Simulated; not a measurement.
Entries from a set of simulations; values are calculated unless marked as measured.

```
InGeHPb (built on the sites of a database entry of SrAlGeH): from the cell to it
1.0
     4.38010    0.00000    0.00000
    -2.19005    3.79328    0.00000
     0.00000    0.00000    5.46366
Pb In Ge H
1 1 1 1
Direct
  0.33333 0.66667 0.95549
  0.00000 0.00000 0.44187
  0.66667 0.33333 0.63854
  0.00000 0.00000 0.09330
# method: DFT PBE, scalar-relativistic, plane waves, norm-conserving pseudopotentials
# program: unnamed code
# settings of one run: cutoff 1061.24 eV, 12×12×8 k-mesh, Methfessel-Paxton occupations, smearing width 0.2 eV, PAW set nc
# cost: 4 runs, 23 min in all on 4 threads of Arm Neoverse V2, shared host (the runs of this entry)
# notes: The structure was built from a prototype and need not be the compound’s stable phase. With no gap, or one that is small against the smearing, the frequencies hang on the k mesh and the smearing, most of all near Kohn anomalies. Spin-orbit coupling is left out, which can matter for the heavy elements here. The starting cell was built on a prototype and not taken from a measurement, so the phase need not exist. These are harmonic frequencies at zero temperature: anharmonic shifts, linewidths and thermal expansion are left out.
# space group after relaxation (within 0.01 Å): P3m1
# volume per atom: 22.7 Å³
# electronic character: no gap on this mesh
# highest optical mode at the zone centre (no LO-TO term): 1074 cm⁻¹
# lowest optical zone-centre mode: -119 cm⁻¹
# imaginary modes at Γ (the only wavevector solved): yes
```

[Logs are printed without paths, hosts, clocks, repeated set-up lines and the standing remarks that a program may print on its own settings, such as how far it seeks lower states.]

[Hosts, paths, dates, database ids (printed as entryN), source tags and the programs' standing remarks are cut or masked in the printed files.]
